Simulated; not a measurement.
# 1 ML Cr on Au(111), fcc site, 2 substrate layers: parallel and opposed starts

Aim: find out whether 1 ML Cr on Au(111), fcc site, 2 substrate layers carries moments, and which collinear order costs least.

Method: PBE; plane-wave spin-polarised DFT, collinear, PAW, self-consistent single point; PAW set soft_1.

**1. Starting point**

The cell holds 3 atoms: 2 Au and 1 Cr. Cell: a = 2.878 Å, b = 2.878 Å, c = 18.502 Å, α = 90.0°, β = 90.0°, γ = 120.0°. pseudomorphic film on a typed substrate lattice, hard-sphere layer spacings, unrelaxed, 14 A of vacuum. Vacuum lies along c.

**2. Order 1, typed as ferro +**

A self-consistent run from these starting moments shows which magnetic state they lead to.

All moments start parallel, the simplest order.

Input file input.yaml:

```yaml
crystal:
  lattice:
    - [2.877925, 0.0, 0.0]
    - [-1.438962, 2.492356, 0.0]
    - [0.0, 0.0, 18.50201]
  atoms:
    - { symbol: Au, position: [0.0, 0.0, 0.378337] }
    - { symbol: Au, position: [0.666667, 0.333333, 0.505341] }
    - { symbol: Cr, position: [0.333333, 0.666667, 0.621663], spin: 2.5 }
magnetization:
  spin_polarized: true
kpoints:
  mp_grid: { grid: [16, 16, 1] }
hamiltonian:
  xc: pbe
  pseudopotentials: { kind: paw, paw: { folder: soft_1 } }
scf:
  occupations: { method: fermi_dirac, width: 0.15 }
  lower_state_search: "off"
checkpoint:
  write: ground.run
  compress: false
  write_wavefunctions: false
  write_every: 100000
output:
  write_density: true
  write_potential: true
  elf: true
  volumetric_format: npy
```

Run with:

```
$ dft run input.yaml --threads 4 --pin off --max-ram 8192MiB --backend cpu --events-out ev --progress --plain --runs-dir out
```

Numbers of over 12 decimals in the logs are rounded to 6 here.

The log of the run:

```text
Warning: the atoms were moved onto the symmetric positions of the space group found under crystal.symmetry.tolerance 1.0e-5 (fractional; no operation is sought that the atoms, as they stand in a round, miss by more than twice it, and no atom is moved by as much as it), and the run uses the moved positions. Before a round's move an operation carried an atom to 2.88e-6 Å from where it should land, the largest such dist [...]
band count auto-derived: 34 (N_el = 52.0; filled up to band 26; 33 by the electrons, moments and atoms)
Engine: dft, aarch64-unknown-linux-gnu
Pseudopotentials: kind: paw
Pseudopotential: Au, paw, valence charge 19, recommended cutoff 420 eV (normal), soft_1/Au.paw
Pseudopotential: Cr, paw, valence charge 14, recommended cutoff 420 eV (normal), soft_1/Cr.paw
Functional definition: PBE
  parameter kappa = 0.804
  parameter beta = 0.066725
  exchange = pbe_x(kappa = kappa, mu = beta*pi^2/3)
  correlation = pbe_c(beta = beta)
Crystal: 3 atoms, lattice volume = 132.711 Å³
Basis set: ecut = 420 eV, 2605 PW (Γ)
Bands: 34, of which v1, the nominal top of the filled ones, is band 26 counted from 1 (25 counted from 0)
Symmetry: 6 space group operations
Space group: P3m1 (ITA 156), of the structure as read, at distance tolerance 5.1e-5 Å
Magnetic group: BNS 156.49 (UNI 1279), of the structure as read, at distance tolerance 5.1e-5 Å
k-points: 30 of 256 (time reversal used)
Non-local potential: Au, projectors of the file, l = 0: 3, l = 1: 2, l = 2: 2, l = 3: 1
Non-local potential: Cr, projectors of the file, l = 0: 3, l = 1: 2, l = 2: 3, l = 3: 1
PAW form: soft (Blöchl's): semilocal exchange-correlation on the pseudo side does not see the compensation charge
PAW one-centre angular grid: Au, 590 points (default); XC on 64 Gauss nodes
PAW one-centre angular grid: Cr, 590 points (default); XC on 64 Gauss nodes
Initial density: superposition of atomic densities (neutral atoms: chi_scale 0, normalization atom)
Starting moments: Σ|m| = 2.5 μB on 1 of 3 sites
Initial wavefunctions: pseudopotential atomic-orbital guess
Functional: x = pbe(κ = 0.804, μ = 0.219515), c = pbe(β = 0.066725)
SCF iter   1: F=—  HF=-29679.390411 eV  |F-HF|=—  |Δ(HF+E_count)|=         —  Δρ=5.44e-2 (↑5.44e-2 ↓2.48e-2)  dr2=6.97e0  dr2_m=6.61e-1  M=2.176 μB ∫|m|=2.217 μB  β_m=0.30  ethr=3.10e-3  ⟨swp⟩=7.5  Hψ=8990  notcnv=0
preconditioner: auto → LDOS  [metal: Δε(μ)=0.015 eV  Ē_g=7.175 eV  σ=0.150 eV  W_gap=0.02  n_scr=12 (ndim 8)  ℏωp=17.1 eV  f_vac=0.563  D(μ)=4.07/eV (n_scr^D=12)]
spin=Collinear: LDOS preconditioning applied to the charge; magnetization (m = ρ↑ − ρ↓) channel mixes plain (no charge-response kernel on spin).
SCF iter   2: F=—  HF=-29678.115019 eV  |F-HF|=—  |Δ(HF+E_count)|=    1.28e0  Δρ=1.93e-2 (↑1.93e-2 ↓1.54e-2)  dr2=1.51e0  dr2_m=6.43e-2  M=2.596 μB ∫|m|=2.636 μB  β_m=1.00  ethr=3.10e-3  ⟨swp⟩=2.0  Hψ=3841  notcnv=0  defer=3
SCF iter   3: F=—  HF=-29677.915763 eV  |F-HF|=—  |Δ(HF+E_count)|=   1.99e-1  Δρ=1.40e-2 (↑1.40e-2 ↓1.35e-2)  dr2=1.34e-1  dr2_m=1.89e-1  M=3.062 μB ∫|m|=3.126 μB  β_m=1.00  ethr=2.90e-3  ⟨swp⟩=2.5  Hψ=3508  notcnv=0  defer=3
SCF iter   4: F=—  HF=-29677.999351 eV  |F-HF|=—  |Δ(HF+E_count)|=   8.36e-2  Δρ=6.16e-3 (↑3.09e-3 ↓6.16e-3)  dr2=3.28e-2  dr2_m=2.14e-2  M=3.261 μB ∫|m|=3.341 μB  β_m=1.00  ethr=2.58e-4  ⟨swp⟩=2.0  Hψ=4200  notcnv=0  defer=6
SCF iter   5: F=—  HF=-29678.032203 eV  |F-HF|=—  |Δ(HF+E_count)|=   3.29e-2  Δρ=4.70e-3 (↑4.70e-3 ↓4.18e-3)  dr2=3.87e-3  dr2_m=2.19e-2  M=3.430 μB ∫|m|=3.516 μB  β_m=0.30  ethr=6.32e-5  ⟨swp⟩=2.0  Hψ=2277  notcnv=0  defer=6
Mixer restart at iter 5: flushing history
spin-set hold released at iteration 5 (site moments contracting): the magnetisation degrees of freedom join the quasi-Newton model from the next iteration; the mixer history was flushed
SCF iter   6: F=—  HF=-29678.073709 eV  |F-HF|=—  |Δ(HF+E_count)|=   4.15e-2  Δρ=5.81e-3 (↑5.81e-3 ↓4.06e-3)  dr2=6.78e-3  dr2_m=2.84e-2  M=3.500 μB ∫|m|=3.587 μB  β_m=0.65  ethr=7.45e-6  ⟨swp⟩=2.0  Hψ=2878  notcnv=0  defer=6
SCF iter   7: F=—  HF=-29678.128925 eV  |F-HF|=—  |Δ(HF+E_count)|=   5.52e-2  Δρ=4.39e-3 (↑4.39e-3 ↓2.61e-3)  dr2=1.68e-2  dr2_m=1.46e-2  M=3.678 μB ∫|m|=3.771 μB  β_m=0.82  ethr=7.45e-6  ⟨swp⟩=2.3  Hψ=3899  notcnv=0  defer=6
SCF iter   8: F=—  HF=-29678.138878 eV  |F-HF|=—  |Δ(HF+E_count)|=   9.95e-3  Δρ=4.64e-3 (↑4.64e-3 ↓1.32e-3)  dr2=2.15e-2  dr2_m=9.08e-3  M=3.794 μB ∫|m|=3.889 μB  β_m=0.64  ethr=7.45e-6  ⟨swp⟩=2.1  Hψ=3851  notcnv=0  defer=6
SCF iter   9: F=—  HF=-29678.136435 eV  |F-HF|=—  |Δ(HF+E_count)|=   2.44e-3  Δρ=8.93e-4 (↑8.93e-4 ↓3.56e-4)  dr2=1.27e-3  dr2_m=3.26e-4  M=3.813 μB ∫|m|=3.909 μB  β_m=0.73  ethr=7.45e-6  ⟨swp⟩=2.0  Hψ=3872  notcnv=0  defer=6
SCF iter  10: F=—  HF=-29678.136650 eV  |F-HF|=—  |Δ(HF+E_count)|=   2.16e-4  Δρ=1.57e-4 (↑1.51e-4 ↓1.57e-4)  dr2=1.38e-4  dr2_m=1.59e-5  M=3.824 μB ∫|m|=3.921 μB  β_m=0.69  ethr=2.45e-6  ⟨swp⟩=2.1  Hψ=3022  notcnv=0  defer=6
SCF iter  11: F=—  HF=-29678.136679 eV  |F-HF|=—  |Δ(HF+E_count)|=   2.88e-5  Δρ=1.28e-4 (↑1.28e-4 ↓1.04e-4)  dr2=3.42e-5  dr2_m=1.13e-5  M=3.826 μB ∫|m|=3.923 μB  β_m=0.74  ethr=2.65e-7  ⟨swp⟩=2.2  Hψ=3166  notcnv=0  defer=6
SCF iter  12: F=—  HF=-29678.136715 eV  |F-HF|=—  |Δ(HF+E_count)|=   3.63e-5  Δρ=6.20e-5 (↑6.20e-5 ↓5.67e-5)  dr2=6.23e-6  dr2_m=3.38e-6  M=3.830 μB ∫|m|=3.927 μB  β_m=0.87  ethr=6.57e-8  ⟨swp⟩=2.4  Hψ=3312  notcnv=0  defer=6
SCF iter  13: F=—  HF=-29678.136726 eV  |F-HF|=—  |Δ(HF+E_count)|=   1.09e-5  Δρ=2.92e-5 (↑2.92e-5 ↓2.03e-5)  dr2=4.42e-6  dr2_m=2.16e-7  M=3.833 μB ∫|m|=3.930 μB  β_m=0.77  ethr=1.20e-8  ⟨swp⟩=2.7  Hψ=3741  notcnv=0  defer=6
SCF iter  14: F=—  HF=-29678.136727 eV  |F-HF|=—  |Δ(HF+E_count)|=   4.91e-7  Δρ=1.06e-5 (↑1.06e-5 ↓4.97e-6)  dr2=1.68e-7  dr2_m=2.74e-8  M=3.834 μB ∫|m|=3.932 μB  β_m=0.68  ethr=8.51e-9  ⟨swp⟩=2.0  Hψ=2819  notcnv=0  defer=6
SCF iter  15: F=-29678.136727 eV  HF=-29678.136727 eV  |F-HF|=5.54e-9  |Δ(HF+E_count)|=   8.99e-9  Δρ=3.17e-6 (↑3.17e-6 ↓1.68e-6)  dr2=1.92e-8  dr2_m=4.57e-9  M=3.835 μB ∫|m|=3.932 μB  ethr=1.92e-10  ⟨swp⟩=6.5  Hψ=6621  notcnv=0
SCF 1 converged in 15 iterations: F = -29678.136727 eV  dr2 = 1.92e-8
  greatest PAW one-centre occupation: 1.000 electrons in one spin orbital (limit 2), on the Au atom at site 1 (counted from 0), in its partial waves of l = 0
WARN: The output density's exchange-correlation potential varies sharply where the density is thin. Do not read a vacuum level from v_tot or v_xc, or from such a field of the output density. On a cell that repeats whose density bears no net charge and no dipole along the vacuum's axis use v_es (v_loc + v_h of the components); under efield.dipole_correction with no amplitude use v_es + v_field, which holds any externa [...]
SCF converged after 15 iterations
Magnetization: 3.8346 μB (27.9173 up, 24.0827 down)
Absolute magnetization: 3.9336 μB (∫|ρ↑−ρ↓|, with the PAW one-centre terms)
Spin contamination: 0.1038 ħ² per cell (⟨S²⟩ above its minimum at these occupations)
Per-site moments (μB) at R_I (Å): [(-0.012666, 1.187144), (0.075906, 1.121571), (3.295925, 1.121571)]
Free energy (F): -29678.136727 eV
Harris-Foulkes:  -29678.136727 eV  (|F-HF|=5.54e-9)
Internal energy: -29677.941984 eV  (E = F + TS)
E sigma→0 (E₀):  -29678.039355 eV
Entropy (-TS):   -0.194743 eV (-64.914 meV/atom)
Fermi energy:    4.045478 eV
--- Per-component energies (eV) ---
  E_band       = -1389.809454
  E_kinetic    = 1455.326840
  E_local      = -50397.390992  (includes V_loc(G=0)·N_el)
  E_nonlocal   = 245.041696
  E_hartree    = 24522.070071
  E_xc         = -543.485656
  E_vxc        = -666.279627  (∫ρ·V_xc dr)
  E_paw        = -20687.292349  (= ΣΔE_a)
  E_vpaw       = -1070.650824  (= ΣTr[D̂ρ^β])
  E_aug_tail   = 0.004125  (compensation charges beyond the density's cutoff)
  E_ewald      = 15727.784281
  E_smearing   = -0.194743  (= −TS)
  E_closure    = -0.000000  (closes the sum)
  Σ components = -29678.136727   (vs F -29678.136727, Δ=0.00e0)
--- Band table (eV; the first three rows and the last of 60) ---
  k-point 0 ↑: bands = [... 22 lower, 1.6214, 1.7532, 1.7532, 2.7600, 2.8813, 2.8813, 3.9042, 3.9042, ... 4 higher]
  k-point 1 ↑: bands = [... 22 lower, 1.5211, 1.7496, 1.7554, 2.7862, 2.8667, 2.9292, 3.7346, 3.8994, ... 4 higher]
  k-point 2 ↑: bands = [... 22 lower, 1.2746, 1.7383, 1.8431, 2.7004, 2.8646, 3.0691, 3.8654, 3.8859, ... 4 higher]
  k-point 29 ↓: bands = [... 22 lower, 4.2795, 4.7362, 5.1346, 5.5142, 6.5068, 7.2414, 7.9911, 9.0703, ... 4 higher]
```

Run time: 15 s. Hardware: 4 threads of Arm Neoverse V1, shared host; peak memory 0.58 GiB; 56 s of CPU time.

Site moment by atom:

| atom | site moment (μB) |
| --- | --- |
| Au1 | -0.01 |
| Au2 | 0.08 |
| Cr3 | 3.30 |

The run ends ferromagnetic, with moments up to 3.30 μB.

Spin density in the ca plane at fractional y = 0.000, with atoms of Au within 0.2 Å of it.

Ten even steps from '0' (-0.01 e/Å³) to '9' (0.24 e/Å³), each cell a mean:
```
00000000000000000000000000122110000000000000
00000000000000000000000001243210000000000000
00000000000000000000000001476310000000000000
00000000000000000000000002598420000000000000
00000000000000000000000002587410000000000000
00000000000000000000000001354210000000000000
00000000000000000000000001232210000000000000
00000000000000000000000000122110000000000000
```
Columns run along c (18.5 Å), rows up along a (2.9 Å). Atoms in or near the plane, at fractional coordinates: Au at (0.38, 0.00).

Valence density in the ca plane at fractional y = 0.000, with atoms of Au within 0.2 Å of it. It is the smooth field of the valence electrons, not physical close to the nuclei.

Ten steps, logarithmic in the rise over the least value, from '0' (0 e/Å³) to '9' (13 e/Å³), each cell a mean:
```
00000000000001479973222211111100000000000000
00000000000001257752223221122100000000000000
00000000000000134432244422232100000000000000
00000000000000122222345432343100000000000000
00000000000000123322245432233100000000000000
00000000000000246642233322222100000000000000
00000000000001378863222211111100000000000000
00000000000001489973212111111100000000000000
```
Columns run along c (18.5 Å), rows up along a (2.9 Å). Atoms in or near the plane, at fractional coordinates: Au at (0.38, 0.00).

ELF in the ca plane at fractional y = 0.000, with atoms of Au within 0.2 Å of it. It is the smooth field of the valence electrons, not physical close to the nuclei.

Ten even steps from '0' (0.00) to '9' (0.75), each cell a mean:
```
00000000000023568863222222345654210000000000
00000000000012456653233332223443200000000000
00000000000012334432244432122233100000000000
00000000000001223222355442233222100000000000
00000000000001233322345442232222100000000000
00000000000012345542234332222333200000000000
00000000000013467753222222234554210000000000
00000000000023579964222222356664210000000000
```
Columns run along c (18.5 Å), rows up along a (2.9 Å). Atoms in or near the plane, at fractional coordinates: Au at (0.38, 0.00).

**3. Run 2 (antiferro q=(0,1/2,0) +−)**

Wavevectors q are in fractions of the reciprocal vectors of the first cell as typed.

Opposed moments come next; the k mesh has the same density, so that energies compare.

The cell is doubled to 6 atoms to hold this order.

input.yaml, the sections that differ from step 2:

```yaml
crystal:
  lattice:
    - [2.877925, 0.0, 0.0]
    - [-2.877924, 4.984712, 0.0]
    - [0.0, 0.0, 18.50201]
  atoms:
    - { symbol: Au, position: [0.0, 0.0, 0.378337] }
    - { symbol: Au, position: [0.0, 0.5, 0.378337] }
    - { symbol: Au, position: [0.666667, 0.1666665, 0.505341] }
    - { symbol: Au, position: [0.666667, 0.6666665, 0.505341] }
    - { symbol: Cr, position: [0.333333, 0.3333335, 0.621663], spin: 2.5 }
    - { symbol: Cr, position: [0.333333, 0.8333335, 0.621663], spin: -2.5 }
kpoints:
  mp_grid: { grid: [16, 8, 1] }
# magnetization, hamiltonian, scf, checkpoint: as in step 2
# output: removed
```

The log of the run:

```text
[...]
Crystal: 6 atoms, lattice volume = 265.423 Å³
Basis set: ecut = 420 eV, 5213 PW (Γ)
Bands: 68, of which v1, the nominal top of the filled ones, is band 52 counted from 1 (51 counted from 0)
Symmetry: 2 space group operations
[...]
k-points: 41 of 128 (time reversal used)
[...]
Starting moments: Σ|m| = 5 μB on 2 of 6 sites
Starting magnetic order: antiferromagnet; a translation exchanges its spin sublattices: spin-degenerate at every k-point
[...]
SCF iter   1: F=—  HF=-59359.354203 eV  |F-HF|=—  |Δ(HF+E_count)|=         —  Δρ=3.83e-2 (↑3.83e-2 ↓3.83e-2)  dr2=1.43e1  dr2_m=6.62e-1  M=0.000 μB ∫|m|=4.948 μB  β_m=0.30  ethr=3.10e-3  ⟨swp⟩=7.3  Hψ=11795  notcnv=0  defer=49
[...]
SCF iter  14: F=-59357.045936 eV  HF=-59357.045936 eV  |F-HF|=9.31e-10  |Δ(HF+E_count)|=   1.14e-6  Δρ=1.10e-6 (↑1.10e-6 ↓1.10e-6)  dr2=6.79e-9  dr2_m=1.66e-9  M=0.000 μB ∫|m|=7.980 μB  ethr=9.62e-11  ⟨swp⟩=3.0  Hψ=5262  notcnv=0
SCF 1 converged in 14 iterations: F = -59357.045936 eV  dr2 = 6.79e-9
[...]
SCF converged after 14 iterations
Magnetization: 0.0000 μB (52.0000 up, 52.0000 down)
Absolute magnetization: 7.9915 μB (∫|ρ↑−ρ↓|, with the PAW one-centre terms)
[...]
Per-site moments (μB) at R_I (Å): [(-0.00527616, 1.187144), (0.00527616, 1.187144), (0.026347, 1.121570), (-0.026347, 1.121570), (3.486337, 1.121570), (-3.486337, 1.121570)]
Free energy (F): -59357.045936 eV
[...]
Internal energy: -59356.781820 eV  (E = F + TS)
E sigma→0 (E₀):  -59356.913878 eV
Entropy (-TS):   -0.264116 eV (-44.019 meV/atom)
Fermi energy:    3.971521 eV
[...]
```

Wall time 23 s (4 threads); peak memory 1.2 GiB.

Site moment by atom:

```
atom  site moment (μB)
 Au1             -0.01
 Au2              0.01
 Au3              0.03
 Au4             -0.03
 Cr5              3.49
 Cr6             -3.49
```

The run ends antiferromagnetic, with moments up to 3.49 μB, 129 meV an atom below the first run in free energy.

**4. The states side by side**

Lowest of the starts tried; no proof of the ground state. Ranking, by row:

```
             typed order        final state  order kept  energy over the lowest (meV an atom)  energy (meV a magnetic atom)  largest moment (μB)  net moment (μB a cell)  atoms
antiferro q=(0,1/2,0) +-  antiferromagnetic         yes                                     0                             0                3.486                       0      6
                 ferro +      ferromagnetic         yes                                 128.7                         386.2                3.296                   3.835      3
```

**5. What came out**

| Property | Result |
| --- | --- |
| lowest state found | antiferromagnetic (typed antiferro q=(0,1/2,0) +−) |
| largest site moment in that state | 3.49 μB |
| net moment a cell in that state | 0 μB |
| next state | ferromagnetic, 386 meV a magnetic atom higher |

Of the runs that finished, the antiferromagnetic state from the start «antiferro q=(0,1/2,0) +−» lies lowest, with moments up to 3.49 μB, 386 meV a magnetic atom below the next, a ferromagnetic state. The moments on Cr change by no more than 6 % between the orders, so they keep their size. A coupling run on the lowest state with moments reads a negative rotation (-86 meV a cell at q = (0.33, -0.33, 0.00) of its cell, a point of a coarse mesh), so another order, collinear or not, may lie lower; for orders in the ranking the self-consistent energies outweigh this reading.

**Limits.** Only free energies at a smearing of 0.15 eV are compared; with states at the Fermi level the differences shift at zero width. Only the starts of this study were tried; further patterns, canted and longer-period orders are not in the ranking. The program's own search for lower states was off in the run that this rests on.

[Logs and program files are shortened in this print: banners, set-up blocks, solver, clock and traceback lines can be left out without a mark of their own.]

[Logs are printed without paths, hosts, clocks, repeated set-up lines and the standing remarks that a program may print on its own settings, such as how far it seeks lower states.]

[Hosts, paths, dates, database ids (printed as entryN), source tags and the programs' standing remarks are cut or masked in the printed files.]

[Where a cell is said to come from a database of computed structures, the database is the Materials Project.]
